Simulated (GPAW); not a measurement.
CrTe2 (2H monolayer), treated twice.

The cell holds 3 atoms: 1 Cr and 2 Te. Cell: a = 3.469 Å, b = 3.469 Å, c = 14.600 Å, α = 90.0°, β = 90.0°, γ = 120.0°. Vacuum lies along c.

```xyz
3
Lattice="3.4691 0.0000 0.0000 -1.7346 3.0044 0.0000 0.0000 0.0000 14.6000" Properties=species:S:1:pos:R:3
Cr    0.0000    2.0029    7.3000
Te    1.7346    1.0015    9.0049
Te    1.7346    1.0015    5.5951
```

The structure was relaxed with PBE. The runs that relaxed it are not among those shown. Spin-orbit coupling is left out unless a run names it.

The first (GPAW, one-shot HSE06 on PBE, PAW, 12×12×1 mesh, static) moved the gap on the mesh from 0.53 eV to 0.95 eV.

Q: What gap does the second give (GPAW, one-shot PBE0 on PBE, PAW, 12×12×1 mesh, static)?

1.56 eV, that is +0.62 eV from the first. A hybrid holds a fixed share of exchange, and no screening is computed.

Measured cost of this study's runs, whether or not they are used above (GPAW, CrTe2, 3 atoms, k-mesh 12×12×1, cutoff 450 eV), all on 4 MPI ranks of Arm Neoverse V1, shared host:

| run | level | wall time |
| --- | --- | --- |
| SCF | PBE | 11 s |
| hybrid levels | HSE06 on PBE | 5.4 s |
| hybrid levels | PBE0 on PBE | 6.7 s |

Each time is that of one step. Some steps read the files of earlier runs, which need not all be listed here.

[Paths, hosts, dates, memory and timing lines, banners, echoed tables and standing remarks are left out of the program output.]

[Logs are printed without paths, hosts, clocks, repeated set-up lines and the standing remarks that a program may print on its own settings, such as how far it seeks lower states.]

[Runs of the session that timed out or met a known fault of the program may be left out.]

[Hosts, paths, dates, database ids (printed as entryN), source tags and the programs' standing remarks are cut or masked in the printed files.]
